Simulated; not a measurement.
# MoS2/WS2 (heterobilayer): band gap by G0W0 on PBEsol, part 2 of 2

Wanted: the fundamental gap of MoS2/WS2 (heterobilayer) with a many-body correction, and what it costs.

PBEsol, then G0W0 on it, plane waves, PAW. Known limits of the many-body steps: not at the basis limit; coarse mesh for a sheet; no spin-orbit coupling.

So far. Step 2 (Bands along the symmetry lines): The gap is indirect, with the least direct gap 0.71 eV higher.

### 3. G0W0 on the 9×9×1 mesh

Now the one-shot GW correction: screening in the RPA, then the self-energy of the levels asked for.

This step: G0W0 on PBEsol, plane waves, PAW.

The input, input.yaml:

```yaml
crystal:
  lattice:
    - [3.1191152314, 0.0, 0.0]
    - [-1.5595576157, 2.7012330277, 0.0]
    - [0.0, 0.0, 41.1]
  atoms:
    - { symbol: Mo, position: [0.3333333333, 0.6666666667, 0.4289241179] }
    - { symbol: S, position: [0.6666666667, 0.3333333333, 0.4668383711] }
    - { symbol: S, position: [0.6666666667, 0.3333333333, 0.3908891087] }
    - { symbol: W, position: [0.6666666667, 0.3333333333, 0.5708371554] }
    - { symbol: S, position: [0.0, 0.0, 0.6091108913] }
    - { symbol: S, position: [0.0, 0.0, 0.5325929808] }
  periodic: [true, true, false]
kpoints:
  mp_grid: { grid: [9, 9, 1] }
hamiltonian:
  xc: pbesol
  pseudopotentials: { kind: paw, paw: { folder: "./paw" } }
scf:
  occupations: { method: fixed }
  convergence: { dr2_threshold: 1.0e-10 }
gw:
  n_empty_bands: 671
  ecut_chi: 90.0
  qp_bands: [v2, c2]
  qp_kpoints: band_edges
  screening: { model: contour_deformation }
```

Started as:

```
> dft run input.yaml --threads 3 --pin off --max-ram 92160MiB --backend cuda --events-out ev --progress --plain --runs-dir out --devices 1 --max-vram 13GiB
```

Numbers of over 12 decimals in the logs are rounded to 6 here.

The log of the run:

```text
[...]
GPUs: using 1 of 1 available (devices: 1).
[...]
GPU FFT provider: cuFFT
GPU libraries: cuBLAS 13.8.2, cuFFT 12.4.0, cuSOLVER 12.3.4
Crystal: 6 atoms, lattice volume = 346.286 Å³
Basis set: ecut = 420 eV, 6713 PW (Γ)
Bands: 32, of which v1, the nominal top of the filled ones, is band 26 counted from 1 (25 counted from 0)
Symmetry: 6 space group operations
[...]
k-points: 12 of 81 (time reversal used)
[...]
GPU buffer pool allocated for 165888 grid points (all kernels)
[...]
SCF iter   1: F=—  HF=-18702.006096 eV  |F-HF|=—  |Δ(HF+E_count)|=         —  Δρ=3.76e-2  dr2=6.75e0  ethr=3.10e-3  ⟨swp⟩=8.2  Hψ=2504  notcnv=0  defer=40
[...]
SCF iter  17: F=-18700.214846 eV  HF=-18700.214846 eV  |F-HF|=2.87e-10  |Δ(HF+E_count)|=  1.35e-10  Δρ=3.65e-8  dr2=2.78e-11  ethr=1.00e-12  ⟨swp⟩=2.4  Hψ=949  notcnv=0
SCF 1 converged in 17 iterations: F = -18700.214846 eV  dr2 = 2.78e-11
[...]
NSCF: frozen V_eff on 12 k-points, pencils in batches of 32, up to order 128
the band table was solved once the SCF had ended and its energy, with any forces and stress, was formed, with the checks that follow a solve (2325 applications of the Hamiltonian). They found nothing against the state; the energy, forces and stress were not computed again (output.eigenvalues in the input reference)
[...]
NSCF: frozen V_eff on 12 k-points
G₀W₀ screening: q 1/12
[... further progress lines ...]
[...]
SCF converged after 17 iterations
Free energy (F): -18700.214846 eV
[...]
Internal energy: -18700.214846 eV  (E = F + TS)
E sigma→0 (E₀):  -18700.214846 eV
Fermi energy:    -5.174343 eV
[...]
--- Band table (eV; the first three rows and the last of 12) ---
  k-point 0: bands = [... 22 lower, -7.3003, -7.2278, -6.2346, -5.1743, -2.9836, -2.9836, -2.7531, -2.7531, ... 2 higher]
  k-point 1: bands = [... 22 lower, -7.2529, -6.7837, -6.2607, -5.5379, -3.1719, -3.1299, -2.9757, -2.9687, ... 2 higher]
  k-point 2: bands = [... 22 lower, -7.5384, -6.9657, -6.6251, -6.4329, -3.7614, -3.3516, -3.3039, -3.0553, ... 2 higher]
  k-point 11: bands = [... 22 lower, -8.3162, -8.0383, -5.8545, -5.8064, -3.9930, -3.7439, -2.9003, -2.6424, ... 2 higher]
--- G₀W₀: contour deformation, 7 samples at zero and on the imaginary axis and 2 off it, 81 q-points, 671 empty bands' worth ---
  eigenvalues of the whole cell's RPA ε∞ on this k-mesh (on a slab, of 1 + 4πα/V) = 1.2453, 4.9801, 4.9801; static W/v taken at q = 0 is 0.376118
  gw.qp_kpoints: band_edges: 10 of 12 stored k-points solved, in 1 pass; an edge of the gap read off the rows below is read off those points alone
    valence top: of the k-points left out ik 8 came nearest to being solved in a further pass, in band 25 (counted from 1, as in the quasiparticle table): it holds the edge there only if its correction is more favourable than any solved in that band by at least 1.058 eV; those differ by 0.280 eV
    conduction bottom: of the k-points left out ik 8 came nearest to being solved in a further pass, in band 27 (counted from 1, as in the quasiparticle table): it holds the edge there only if its correction is more favourable than any solved in that band by at least 0.533 eV; those differ by 0.193 eV
    ik  band        ε_KS         Σx   Σc(E_QP)       V_xc       Z   E_QP_lin       E_QP  E_QP is
     0    25     -6.2346   -18.4512     1.0125   -17.3228  0.7368    -6.3507    -6.3505  root
     0    26     -5.1743   -19.2955     0.6061   -18.6166  0.7454    -5.2472    -5.2471  root
     0    27     -2.9836   -13.7205    -4.0599   -18.3947  0.7370    -2.3606    -2.3694  root
     0    28     -2.9836   -13.7205    -4.0599   -18.3947  0.7370    -2.3606    -2.3694  root
     1    25     -6.2607   -18.7148     1.0490   -17.5557  0.7365    -6.3710    -6.3707  root
     1    26     -5.5379   -19.2802     0.7960   -18.4007  0.7438    -5.6215    -5.6214  root
     1    27     -3.1719   -13.5065    -3.9977   -18.0703  0.7327    -2.5979    -2.6059  root
     1    28     -3.1299   -13.7732    -4.1123   -18.5038  0.7394    -2.5026    -2.5116  root
     2    25     -6.6251   -19.0633     1.2178   -17.7250  0.7361    -6.7460    -6.7456  root
     2    26     -6.4329   -19.2505     1.1635   -18.0219  0.7340    -6.4981    -6.4980  root
     2    27     -3.7614   -13.3705    -3.8189   -17.7295  0.7440    -3.2154    -3.2214  root
     2    28     -3.3516   -14.3743    -3.9335   -18.9026  0.7310    -2.7484    -2.7569  root
     3    25     -7.1124   -19.6258     1.9218   -17.5159  0.7306    -7.3013    -7.3005  root
     3    26     -6.8844   -18.9555     1.3632   -17.5259  0.7284    -6.9510    -6.9508  root
     3    27     -3.5478   -14.0993    -4.1282   -18.8441  0.7359    -2.9224    -2.9313  root
     3    28     -3.5160   -15.3943    -4.1665   -20.2613  0.7270    -2.8036    -2.8156  root
     5    25     -6.4394   -19.1429     1.1698   -17.8712  0.7347    -6.5415    -6.5414  root
     5    26     -6.1644   -19.3099     1.0963   -18.1236  0.7388    -6.2545    -6.2543  root
     5    27     -3.7195   -13.3253    -3.7394   -17.5848  0.7448    -3.1941    -3.1995  root
     5    28     -3.4429   -13.6993    -3.9124   -18.1976  0.7384    -2.8495    -2.8571  root
     6    25     -6.7670   -19.4832     1.3561   -17.9906  0.7368    -6.9038    -6.9035  root
     6    26     -6.7186   -19.7240     1.3060   -18.3967  0.7265    -6.7399    -6.7399  root
     6    27     -3.9882   -13.5510    -3.7079   -17.8060  0.7471    -3.4354    -3.4411  root
     6    28     -3.6088   -14.0612    -3.9509   -18.6176  0.7409    -2.9955    -3.0034  root
     7    25     -6.6132   -19.0205     1.3321   -17.4973  0.7446    -6.8050    -6.8042  root
     7    26     -6.5067   -19.3041     1.2411   -18.0105  0.7326    -6.5593    -6.5592  root
     7    27     -3.6479   -14.6499    -4.0367   -19.3298  0.7359    -2.9954    -3.0047  root
     7    28     -3.1840   -15.2149    -4.3061   -20.1807  0.7321    -2.5127    -2.5243  root
     9    25     -6.6232   -19.3687     1.1939   -18.0803  0.7372    -6.7178    -6.7176  root
     9    26     -6.5153   -19.6009     1.1529   -18.4142  0.7331    -6.5492    -6.5492  root
     9    27     -3.9023   -13.8463    -3.7358   -18.1445  0.7462    -3.3337    -3.3399  root
     9    28     -3.2963   -13.8063    -3.9522   -18.3269  0.7419    -2.7202    -2.7278  root
    10    25     -6.2051   -18.8311     0.8034   -17.9258  0.7469    -6.3072    -6.3070  root
    10    26     -6.1476   -19.2182     0.7509   -18.4907  0.7357    -6.1242    -6.1241  root
    10    27     -3.6683   -15.8378    -3.9822   -20.5131  0.7285    -2.9642    -2.9754  root
    10    28     -3.2799   -15.5193    -3.9481   -20.0543  0.7436    -2.6854    -2.6930  root
    11    25     -5.8545   -19.2863     0.4279   -18.9477  0.7356    -5.7653    -5.7651  root
    11    26     -5.8064   -18.8159     0.4875   -18.2411  0.7515    -5.8938    -5.8937  root
    11    27     -3.9930   -16.1803    -3.7769   -20.6701  0.7320    -3.2698    -3.2802  root
    11    28     -3.7439   -15.8434    -3.6895   -20.1229  0.7518    -3.1477    -3.1540  root
```

Wall time 2.4 min (1 × NVIDIA H100 80GB HBM3 (shared by 6 runs) with 3 threads of AMD EPYC 7R13 (Zen 3), shared host); peak memory 3.2 GiB.

Numbers from this step:

* bands summed: 697
* plane waves in the screening matrix: 717
* q-points in the mesh: 81
* G0W0 gap on the mesh: 1.806 eV
* k of the valence top: 0, 0, 0
* k of the conduction bottom: 0.1111, 0.2222, 0
* starting gap on the mesh: 1.181 eV
* Z at the valence top: 0.7454
* Z at the conduction bottom: 0.7471
* least direct G0W0 gap on the computed points: 2.485 eV

The gap on the mesh goes from 1.18 eV to 1.81 eV, a correction of +0.62 eV. Between the two edge states, bare exchange in place of the xc potential would open the gap by 4.93 eV, and correlation takes back 4.31 eV. The start differs from the 1.11 eV found before because this mesh misses an edge.

Limits: finite bands, cutoff and mesh; coarse mesh for a sheet; no spin-orbit coupling. v1 is the top filled band, c1 the lowest empty one. Levels before and after the correction, in eV, zero at the valence-band top of each column:

|  | conduction bottom | valence top |
| --- | --- | --- |
| Kohn-Sham | 1.18 | 0.00 |
| G0W0 | 1.81 | 0.00 |

|  | level | occupation | energy (eV) |
| --- | --- | --- | --- |
| Kohn-Sham | Γ v2 | 2 | -1.060 |
| Kohn-Sham | Γ v1 | 2 | 0.000 |
| Kohn-Sham | Γ c1-c2 | 0 | 2.191 |
| Kohn-Sham | (0.111 0.222 0) v2 | 2 | -1.593 |
| Kohn-Sham | (0.111 0.222 0) v1 | 2 | -1.544 |
| Kohn-Sham | (0.111 0.222 0) c1 | 0 | 1.186 |
| Kohn-Sham | (0.111 0.222 0) c2 | 0 | 1.566 |
| G0W0 | Γ v2 | 2 | -1.103 |
| G0W0 | Γ v1 | 2 | 0.000 |
| G0W0 | Γ c1-c2 | 0 | 2.878 |
| G0W0 | (0.111 0.222 0) v2 | 2 | -1.656 |
| G0W0 | (0.111 0.222 0) v1 | 2 | -1.493 |
| G0W0 | (0.111 0.222 0) c1 | 0 | 1.806 |
| G0W0 | (0.111 0.222 0) c2 | 0 | 2.244 |

The parts of the quasiparticle energy at the two band edges (eV; QP = start + Σx + Σc − Vxc):

| run | edge | start | Σx | Σc | Vxc | Z | QP |
| --- | --- | --- | --- | --- | --- | --- | --- |
| G0W0 | valence top | -5.17 | -19.30 | 0.61 | -18.62 | 0.75 | -5.25 |
| G0W0 | conduction bottom | -3.99 | -13.55 | -3.71 | -17.81 | 0.75 | -3.44 |

The mesh misses an edge: the PBEsol gap is 1.18 eV on it and 1.11 eV over path and its own mesh together. Taking the shift of +0.62 eV as rigid gives 1.73 eV for the zone.

### 4. Spin-orbit coupling

Spin-orbit coupling can split or shift the edges; a non-collinear run measures by how much.

This step: DFT, PBEsol with spin-orbit coupling, plane waves, PAW.

Edit input.yaml of step 3 so:

```diff
@@ -15,13 +15,19 @@
   mp_grid: { grid: [9, 9, 1] }
+  band_path:
+    path:
+      - [0.0, 0.0, 0.0]
+      - [0.5, 0.0, 0.0]
+      - [0.3333333333, 0.3333333333, 0.0]
+      - [0.1666666667, 0.1666666667, 0.0]
+    npoints: 1
 hamiltonian:
   xc: pbesol
-  pseudopotentials: { kind: paw, paw: { folder: "./paw" } }
+  pseudopotentials: { kind: paw_fr, paw: { folder: "./paw" } }
 scf:
-  occupations: { method: fixed }
-  convergence: { dr2_threshold: 1.0e-10 }
-gw:
-  n_empty_bands: 671
-  ecut_chi: 90.0
-  qp_bands: [v2, c2]
-  qp_kpoints: band_edges
-  screening: { model: contour_deformation }
+  occupations: { method: fermi_dirac, width: 0.02 }
+  n_extra_bands: 12
+magnetization:
+  noncollinear: true
+  spin_orbit: true
+output:
+  eigenvalues: true
```

The log of the run:

```text
[...]
GPUs: using 1 of 1 available (devices: 1).
[...]
non-collinear run that drives no moment, with spin-orbit: no starting moment large enough to seed its density (crystal.atoms[].spin), no starting occupations that ask for one, no magnetisation constraint and no magnetic field, so the semilocal B_xc is pinned to zero
[...]
GPU FFT provider: cuFFT
GPU libraries: cuBLAS 13.8.2, cuFFT 12.4.0, cuSOLVER 12.3.4
Crystal: 6 atoms, lattice volume = 346.286 Å³
Basis set: ecut = 420 eV, 6713 PW (Γ)
Bands: 64, of which v1, the nominal top of the filled ones, is band 52 counted from 1 (51 counted from 0)
Symmetry: 6 space group operations + 6 with time reversal
[...]
k-points: 12 of 81 (time reversal used)
Projection manifold: j_resolved (fully-relativistic pseudo-atomic orbitals)
[...]
GPU buffer pool allocated for 165888 grid points (all kernels)
[...]
SCF iter   1: F=—  HF=-18727.330812 eV  |F-HF|=—  |Δ(HF+E_count)|=         —  Δρ=3.79e-2  dr2=6.84e0  dr2_m=0.00e0 (ungated)  ethr=3.10e-3  |M|=0.00e0 ∫|m|=0.00e0 μB  |m|>n=0.0e0 m-floor=0.0e0 τ_xc=0.0e0  β_m=0.30  ⟨swp⟩=13.6  Hψ=6441  notcnv=0
[...]
spin=Noncollinear: Resta preconditioning applied to the charge; magnetization (m_x, m_y, m_z) channels mix plain (no charge-response kernel on spin).
SCF iter   2: F=—  HF=-18725.908219 eV  |F-HF|=—  |Δ(HF+E_count)|=    1.42e0  Δρ=1.71e-2  dr2=1.27e0  dr2_m=0.00e0 (ungated)  ethr=3.10e-3  |M|=0.00e0 ∫|m|=0.00e0 μB  |m|>n=0.0e0 m-floor=0.0e0 τ_xc=0.0e0  β_m=0.34  ⟨swp⟩=4.2  Hψ=1747  notcnv=0  defer=72
[...]
SCF iter  13: F=-18725.506581 eV  HF=-18725.506581 eV  |F-HF|=4.60e-8  |Δ(HF+E_count)|=   1.64e-9  Δρ=2.98e-6  dr2=6.48e-8  dr2_m=0.00e0 (ungated)  ethr=1.92e-10  |M|=0.00e0 ∫|m|=0.00e0 μB  |m|>n=0.0e0 m-floor=0.0e0 τ_xc=0.0e0  ⟨swp⟩=19.2  Hψ=4056  notcnv=0
SCF 1 converged in 13 iterations: F = -18725.506581 eV  dr2 = 6.48e-8
[...]
concurrent solve slots: 2 of 3 are kept, ahead of what memory takes: no pass of the eigensolver takes more rounds on 2
[...]
SCF converged after 13 iterations
Magnetization: |M| = 0.0000 μB,  M = (+0.0000, +0.0000, +0.0000) μB
Absolute magnetization: 0.0000 μB (∫|m|)
  site 0: m = (+0.0000, +0.0000, +0.0000) μB, |m| = 0.0000 μB  (R = 0.98 Å)
  site 1: m = (+0.0000, +0.0000, +0.0000) μB, |m| = 0.0000 μB  (R = 0.98 Å)
  site 2: m = (+0.0000, +0.0000, +0.0000) μB, |m| = 0.0000 μB  (R = 0.98 Å)
  site 3: m = (+0.0000, +0.0000, +0.0000) μB, |m| = 0.0000 μB  (R = 0.99 Å)
  site 4: m = (+0.0000, +0.0000, +0.0000) μB, |m| = 0.0000 μB  (R = 0.99 Å)
  site 5: m = (+0.0000, +0.0000, +0.0000) μB, |m| = 0.0000 μB  (R = 0.99 Å)
Free energy (F): -18725.506581 eV
[...]
Internal energy: -18725.506581 eV  (E = F + TS)
E sigma→0 (E₀):  -18725.506581 eV
Fermi energy:    -4.625141 eV
[...]
--- Band table (eV; the first three rows and the last of 12) ---
  k-point 0: bands = [... 48 lower, -6.2118, -6.2118, -5.1642, -5.1642, -3.0211, -3.0211, -2.9603, -2.9603, ... 8 higher]
  k-point 1: bands = [... 48 lower, -6.2450, -6.2423, -5.5351, -5.5238, -3.2047, -3.1877, -3.1472, -3.1378, ... 8 higher]
  k-point 2: bands = [... 48 lower, -6.6122, -6.6047, -6.4344, -6.4157, -3.7806, -3.7651, -3.3938, -3.3804, ... 8 higher]
  k-point 11: bands = [... 48 lower, -6.0026, -5.9249, -5.7800, -5.5972, -3.9970, -3.9936, -3.7943, -3.7504, ... 8 higher]
```

Run time: 12 s. Hardware: 1 × NVIDIA H100 80GB HBM3 (shared by 6 runs) with 3 threads; peak memory 1.1 GiB; 19 s of CPU time.

Numbers from this step:

* gap: 1.031 eV
* valence top at: Γ
* conduction bottom at: k = (0.167, 0.167, 0.000)
* least direct gap: 1.600 eV
* cell height: 41.10 Å
* thickness between outer atoms: 8.969 Å
* ionisation potential (top face): 5.079 eV
* electron affinity (top face): 4.049 eV

The gap stands −0.08 eV against PBEsol.

With spin-orbit coupling the PBEsol gap goes from 1.106 eV to 1.031 eV, a change of −0.076 eV, read at the same corners and edge points and on the mesh. Added to the G0W0 gap, 1.731 eV (1.806 eV on the mesh, less 0.075 eV for edges off it), it gives 1.655 eV.

### 5. Results

- PBEsol gap: 1.11 eV, indirect
- G0W0 gap on the mesh: 1.81 eV, from k = Γ to k = (0.111, 0.222, 0.000)
- G0W0 gap over the zone (rigid shift): 1.73 eV
- with the spin-orbit change: 1.66 eV
- GW settings: 9×9×1 mesh, 671 empty bands, screening to 90 eV
- known limits: not at the basis limit; coarse mesh for a sheet

**Reading.** G0W0 changes the gap by +0.62 eV, from 1.18 eV to 1.81 eV on the mesh: the valence edge shifts by −0.07 eV and the conduction edge by +0.55 eV on the run's own scale; in a sheet such absolute shifts are far from their band limit. Z is 0.75 and 0.75 at the edges, as usual for well-defined quasiparticles. The GW step took 2.4 min, about 11 times the 14 s of the PBEsol step. The run is at finite bands, cutoff and mesh; with a second rung (304 bands and 50 eV gave 1.74 eV, 697 bands and 90 eV 1.81 eV), a line in one over the bands estimates the limit at 1.85 eV on this mesh. The mesh in the plane is coarse for a sheet; gap and any exciton binding can still move on denser ones.

[Paths, hosts, dates, memory and timing lines, banners, echoed tables and standing remarks are left out of the program output.]

[Logs are printed without paths, hosts, clocks, repeated set-up lines and the standing remarks that a program may print on its own settings, such as how far it seeks lower states.]

[Runs of the session that timed out or met a known fault of the program may be left out.]

[Cells called generated may have been cut or substituted from an entry of the Crystallography Open Database or the Materials Project.]

[Hosts, paths, dates, database ids (printed as entryN), source tags and the programs' standing remarks are cut or masked in the printed files.]
